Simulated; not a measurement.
# I(V) of Co(0001) / 2 layers graphene / Ni(111), part 3 of 3

Wanted: I(V), the biased transmission and the potential profile of Co(0001) / 2 layers graphene / Ni(111).

unnamed code; plane-wave DFT, PBE+D3(BJ), PAW files, collinear spin; relaxation of a short slab with its lowest layers held; PAW set soft_1 (the session's first sound run).

So far. Step 2 (Relaxation of a short slab): The largest force component on a free atom ends at 0.023 eV/Å, under the tolerance of 0.03, after 5 steps. Step 3 (The bias sweep): The biased cycles converged, and the potential of a lead differs from one period to the next by at most 26 meV, within some hundredths of an eV as wanted.

## 5. The sweep with antiparallel moments

The upper electrode's moments are turned round and all else is kept, so that majority electrons of one side must enter minority states of the other.

This step: plane-wave DFT, PBE, PAW files, collinear spin; density and current solved under bias between two reservoirs (Landauer), middle relaxed in a short slab, bulk layers laid on; PAW set soft_1.

Input file input.yaml:

```yaml
crystal:
  lattice:
    - [2.5054, 0.0, 0.0]
    - [-1.2527, 2.1697400466, 0.0]
    - [0.0, 0.0, 69.9390459794]
  atoms:
    - { symbol: Co, position: [0.0, 0.0, 0.1000871531], spin: 2.0 }
    - { symbol: Co, position: [0.3333333333, 0.6666666667, 0.1293218956], spin: 2.0 }
    - { symbol: Co, position: [0.0, 0.0, 0.1585566381], spin: 2.0 }
    - { symbol: Co, position: [0.3333333333, 0.6666666667, 0.1877913806], spin: 2.0 }
    - { symbol: Co, position: [0.0, 0.0, 0.2170261231], spin: 2.0 }
    - { symbol: Co, position: [0.3333333333, 0.6666666667, 0.2462608656], spin: 2.0 }
    - { symbol: Co, position: [0.0, 0.0, 0.2754956081], spin: 2.0 }
    - { symbol: Co, position: [0.3333333333, 0.6666666667, 0.3047303506], spin: 2.0 }
    - { symbol: Co, position: [0.0, 0.0, 0.3339650931], spin: 2.0 }
    - { symbol: Co, position: [0.3333333333, 0.6666666667, 0.3631998356], spin: 2.0 }
    - { symbol: Co, position: [0.0, 0.0, 0.3924345781], spin: 2.0 }
    - { symbol: Co, position: [0.3333333333, 0.6666666667, 0.4210591797], spin: 2.0 }
    - { symbol: Co, position: [0.0, 0.0, 0.4486258138], spin: 2.0 }
    - { symbol: C, position: [0.0, 0.0, 0.4786244833] }
    - { symbol: C, position: [0.3333333333, 0.6666666667, 0.4783216523] }
    - { symbol: C, position: [0.0, 0.0, 0.5248885099] }
    - { symbol: C, position: [0.6666666667, 0.3333333333, 0.5248929051] }
    - { symbol: Ni, position: [0.0, 0.0, 0.5549527664], spin: -1.0 }
    - { symbol: Ni, position: [0.3333333333, 0.6666666667, 0.5833675166], spin: -1.0 }
    - { symbol: Ni, position: [0.6666666667, 0.3333333333, 0.6121443648], spin: -1.0 }
    - { symbol: Ni, position: [0.0, 0.0, 0.640921213], spin: -1.0 }
    - { symbol: Ni, position: [0.3333333333, 0.6666666667, 0.6696980612], spin: -1.0 }
    - { symbol: Ni, position: [0.6666666667, 0.3333333333, 0.6984749094], spin: -1.0 }
    - { symbol: Ni, position: [0.0, 0.0, 0.7272517576], spin: -1.0 }
    - { symbol: Ni, position: [0.3333333333, 0.6666666667, 0.7560286059], spin: -1.0 }
    - { symbol: Ni, position: [0.6666666667, 0.3333333333, 0.7848054541], spin: -1.0 }
    - { symbol: Ni, position: [0.0, 0.0, 0.8135823023], spin: -1.0 }
    - { symbol: Ni, position: [0.3333333333, 0.6666666667, 0.8423591505], spin: -1.0 }
    - { symbol: Ni, position: [0.6666666667, 0.3333333333, 0.8711359987], spin: -1.0 }
    - { symbol: Ni, position: [0.0, 0.0, 0.8999128469], spin: -1.0 }
magnetization:
  spin_polarized: true
kpoints:
  mp_grid: { grid: [9, 9, 1] }
hamiltonian:
  xc: pbe
  pseudopotentials: { kind: paw, paw: { folder: soft_1 } }
scf:
  occupations: { method: fermi_dirac, width: 0.1 }
  max_iter: 80
output:
  current_voltage:
    leads: [[4, 6], [24, 25]]
    bias: [0.5, -0.5, 1.0, -1.0]
    kmesh: [26, 26]
    de: 0.036
    electrode_ends: [12, 17]
  write_potential: true
  write_density: true
  volumetric_format: npy
```

Started as:

```
$ dft run input.yaml --threads 8 --pin off --max-ram 15360MiB --backend cpu --events-out ev --progress --plain --runs-dir out
```

Numbers of over 12 decimals in the logs are rounded to 6 here.

The log of the run:

```text
Engine: dft, aarch64-unknown-linux-gnu
Pseudopotentials: kind: paw
Pseudopotential: Co, paw, valence charge 17, recommended cutoff 420 eV (normal), soft_1/Co.paw
Pseudopotential: C, paw, valence charge 4, recommended cutoff 420 eV (normal), soft_1/C.paw
Pseudopotential: Ni, paw, valence charge 18, recommended cutoff 420 eV (normal), soft_1/Ni.paw
Functional definition: PBE
  parameter kappa = 0.804
  parameter beta = 0.066725
  exchange = pbe_x(kappa = kappa, mu = beta*pi^2/3)
  correlation = pbe_c(beta = beta)
Crystal: 30 atoms, lattice volume = 380.193 Å³
Basis set: ecut = 420 eV, 7391 PW (Γ)
Bands: 306, of which v1, the nominal top of the filled ones, is band 236 counted from 1 (235 counted from 0)
Symmetry: 6 space group operations
Space group: P3m1 (ITA 156), of the structure as read, at distance tolerance 7.2e-5 Å
Magnetic group: BNS 156.49 (UNI 1279), of the structure as read, at distance tolerance 7.2e-5 Å
k-points: 12 of 81 (time reversal used)
Non-local potential: Co, projectors of the file, l = 0: 3, l = 1: 2, l = 2: 3, l = 3: 1
Non-local potential: C, projectors of the file, l = 0: 2, l = 1: 2, l = 2: 1
Non-local potential: Ni, projectors of the file, l = 0: 3, l = 1: 2, l = 2: 3, l = 3: 1
PAW form: soft (Blöchl's): semilocal exchange-correlation on the pseudo side does not see the compensation charge
PAW one-centre angular grid: Co, 590 points (default); XC on 64 Gauss nodes
PAW one-centre angular grid: C, 110 points (default); XC on 64 Gauss nodes
PAW one-centre angular grid: Ni, 590 points (default); XC on 64 Gauss nodes
Starting moments: Σ|m| = 39 μB on 26 of 30 sites
Initial wavefunctions: pseudopotential atomic-orbital guess
Functional: x = pbe(κ = 0.804, μ = 0.219515), c = pbe(β = 0.066725)
SCF iter   1: F=—  HF=-143545.052983 eV  |F-HF|=—  |Δ(HF+E_count)|=         —  Δρ=4.42e-2 (↑4.42e-2 ↓4.31e-2)  dr2=9.62e1  dr2_m=6.87e-1  M=10.969 μB ∫|m|=35.683 μB  β_m=0.30  ethr=3.10e-3  ⟨swp⟩=6.4  Hψ=29118  notcnv=0  defer=389
Mixer restart at iter 1: flushing history
preconditioner: auto → LDOS  [metal: Δε(μ)=0.003 eV  Ē_g=8.683 eV  σ=0.100 eV  W_gap=0.01  n_scr=62 (ndim 8)  ℏωp=30.9 eV  f_vac=0.166  D(μ)=34.98/eV (n_scr^D=468)]
spin=Collinear: LDOS preconditioning applied to the charge; magnetization (m = ρ↑ − ρ↓) channel mixes plain (no charge-response kernel on spin).
SCF iter   2: F=—  HF=-143540.781220 eV  |F-HF|=—  |Δ(HF+E_count)|=    4.27e0  Δρ=2.45e-2 (↑2.45e-2 ↓1.81e-2)  dr2=5.03e1  dr2_m=4.51e-1  M=12.194 μB ∫|m|=34.967 μB  β_m=0.31  ethr=3.10e-3  ⟨swp⟩=2.6  Hψ=12012  notcnv=0  defer=877
[...]
bias +0 V, iteration  7: dr2 5.31e-3 eV, mean Fermi level 13.5653 eV
bias +0 V, iteration  8: dr2 1.26e-3 eV, mean Fermi level 13.5650 eV
[...]
bias -1 V, iteration 21: dr2 7.71e-7 eV, mean Fermi level 13.5546 eV
bias -1 V, iteration 22: dr2 2.57e-7 eV, mean Fermi level 13.5546 eV
bias -1 V, iteration 23: dr2 1.18e-7 eV, mean Fermi level 13.5546 eV
bias -1 V, iteration 24: dr2 5.32e-8 eV, mean Fermi level 13.5546 eV
transmission: 546 of 5460 steps passed
transmission: 1092 of 5460 steps passed
[...]
transmission: 4368 of 5460 steps passed
WARN: the run was ended behind the SCF: a stop after 4797 completed steps of the transmission. The result of record stands; what else was asked for is given out only as far as it was finished by then, or is formed of that. The run will not end as completed
SCF converged after 19 iterations
Magnetization: 12.8958 μB (241.9479 up, 229.0521 down)
Absolute magnetization: 31.6874 μB (∫|ρ↑−ρ↓|, with the PAW one-centre terms)
Spin contamination: 8.1108 ħ² per cell (⟨S²⟩ above its minimum at these occupations)
Per-site moments (μB) at R_I (Å): [(1.770607, 1.033141), (1.689093, 1.033141), (1.650292, 1.033141), (1.658937, 1.033141), (1.654824, 1.033141), (1.652468, 1.033141), (1.656500, 1.033141), (1.659930, 1.033141), (1.653918, 1.033141), (1.661120, 1.033141), (1.642715, 1.018821), (1.621387, 0.994242), (1.516738, 0.865457), (-0.030901, 0.596742), (0.031420, 0.596742), (0.011702, 0.596679), (-0.020089, 0.596679), (-0.52013 [...]
Free energy (F): -143557.867515 eV
Harris-Foulkes:  -143557.867515 eV  (|F-HF|=3.31e-8)
Internal energy: -143556.725447 eV  (E = F + TS)
E sigma→0 (E₀):  -143557.296481 eV
Entropy (-TS):   -1.142069 eV (-38.069 meV/atom)
Fermi energy:    13.561454 eV
--- Per-component energies (eV) ---
  E_band       = -9012.283041
  E_kinetic    = 8550.882624
  E_local      = -1097298.402734  (includes V_loc(G=0)·N_el)
  E_nonlocal   = 4217.618926
  E_hartree    = 547099.834488
  E_xc         = -2848.734798
  E_vxc        = -3660.541730  (∫ρ·V_xc dr)
  E_paw        = -42367.287855  (= ΣΔE_a)
  E_vpaw       = -15021.683250  (= ΣTr[D̂ρ^β])
  E_aug_tail   = 0.011325  (compensation charges beyond the density's cutoff)
  E_ewald      = 439089.352577
  E_smearing   = -1.142069  (= −TS)
  E_closure    = 0.000000  (closes the sum)
  Σ components = -143557.867515   (vs F -143557.867515, Δ=0.00e0)
--- Band table (eV; the first three rows and the last of 24) ---
  k-point 0 ↑: bands = [... 232 lower, 12.6576, 12.6576, 12.6860, 12.6860, 12.7003, 12.7003, 12.8038, 12.8038, ... 66 higher]
  k-point 1 ↑: bands = [... 232 lower, 12.6160, 12.6325, 12.6634, 12.6872, 12.6983, 12.7253, 12.7332, 12.7439, ... 66 higher]
  k-point 2 ↑: bands = [... 232 lower, 12.6923, 12.7036, 12.7384, 12.7477, 12.7922, 12.7983, 12.8184, 12.8200, ... 66 higher]
  k-point 11 ↓: bands = [... 232 lower, 14.4243, 14.4428, 14.4666, 14.4858, 14.5167, 14.5187, 14.5296, 14.5609, ... 66 higher]
Error: SIGTERM received: cancelled by the caller after 4797 completed steps of the transmission, in an analysis behind the self-consistent cycle: that cycle's result was reported, and what else the deck asks for behind it is given out only as far as it was finished by then, or is formed of that: a resume of the run directory makes the rest
```

The job ended after 34 min (8 threads of Arm Neoverse V1, shared host; peak memory 6.3 GiB).

The run was cut off at the time limit after its SCF loop had closed; no result of it is taken.

The program's message: “Error: SIGTERM received: cancelled by the caller after 4797 completed steps of the transmission, in an analysis behind the self-consistent cycle: that cycle's result was reported, and what else the de …”

## 6. Results

| Quantity | Value |
| --- | --- |
| conductance at 0 V | 2.2e13 S/m² |
| current density at -1 V | -3.59e13 A/m² |
| current density at -0.5 V | -1.20e13 A/m² |
| current density at 0.5 V | 1.40e13 A/m² |
| current density at 1 V | 2.76e13 A/m² |
| voltage drop at 1 V | 0.990 V |

In words: The junction passes 2.8e13 A/m² at 1 V and has a conductance of 2.2e13 S/m² at 0 V. With 0.015 G0 per surface cell the junction is in the tunnelling regime. 99.0 % of the bias falls between the cuts in the two leads at 1 V, the rest at the reservoirs. From 0.5 to 1 V in size, I/V changes by a factor of 0.98 on the positive branch (near linear) and 1.5 on the negative one (superlinear). The conductance at 0 V is 0.78 times I/V at 0.5 V: the 0 V transmission averaged over ±0.25 eV is 0.016; the step from there to 0.020 is the change of the transmission under bias. At ±1 V the current is 1.3 times larger when the upper lead has the higher Fermi level, and the half mesh gives the same sense (1.4). The program's estimate of what unresolved edges and levels may hide is 63 times the current at worst; it passes a fifth at 0.5 V, so those currents, and ratios taken from them, are uncertain by as much. On every other k-point the current differs by up to 5.4 % (at 0.5 V), a sign, though no proof, that the mesh serves. Near the Fermi level graphene has states only about the K points; elsewhere in the zone it is a barrier, so the current depends on which wavevectors the leads offer. One magnetic start was tried, and the two spins conduct in parallel without mixing. The graphene is strained by 1.8 % in plane. Ni(111) is stretched by 0.54 % in plane to fit Co(0001), at its own atomic volume.

[Logs are printed without paths, hosts, clocks, repeated set-up lines and the standing remarks that a program may print on its own settings, such as how far it seeks lower states.]

[Hosts, paths, dates, database ids (printed as entryN), source tags and the programs' standing remarks are cut or masked in the printed files.]
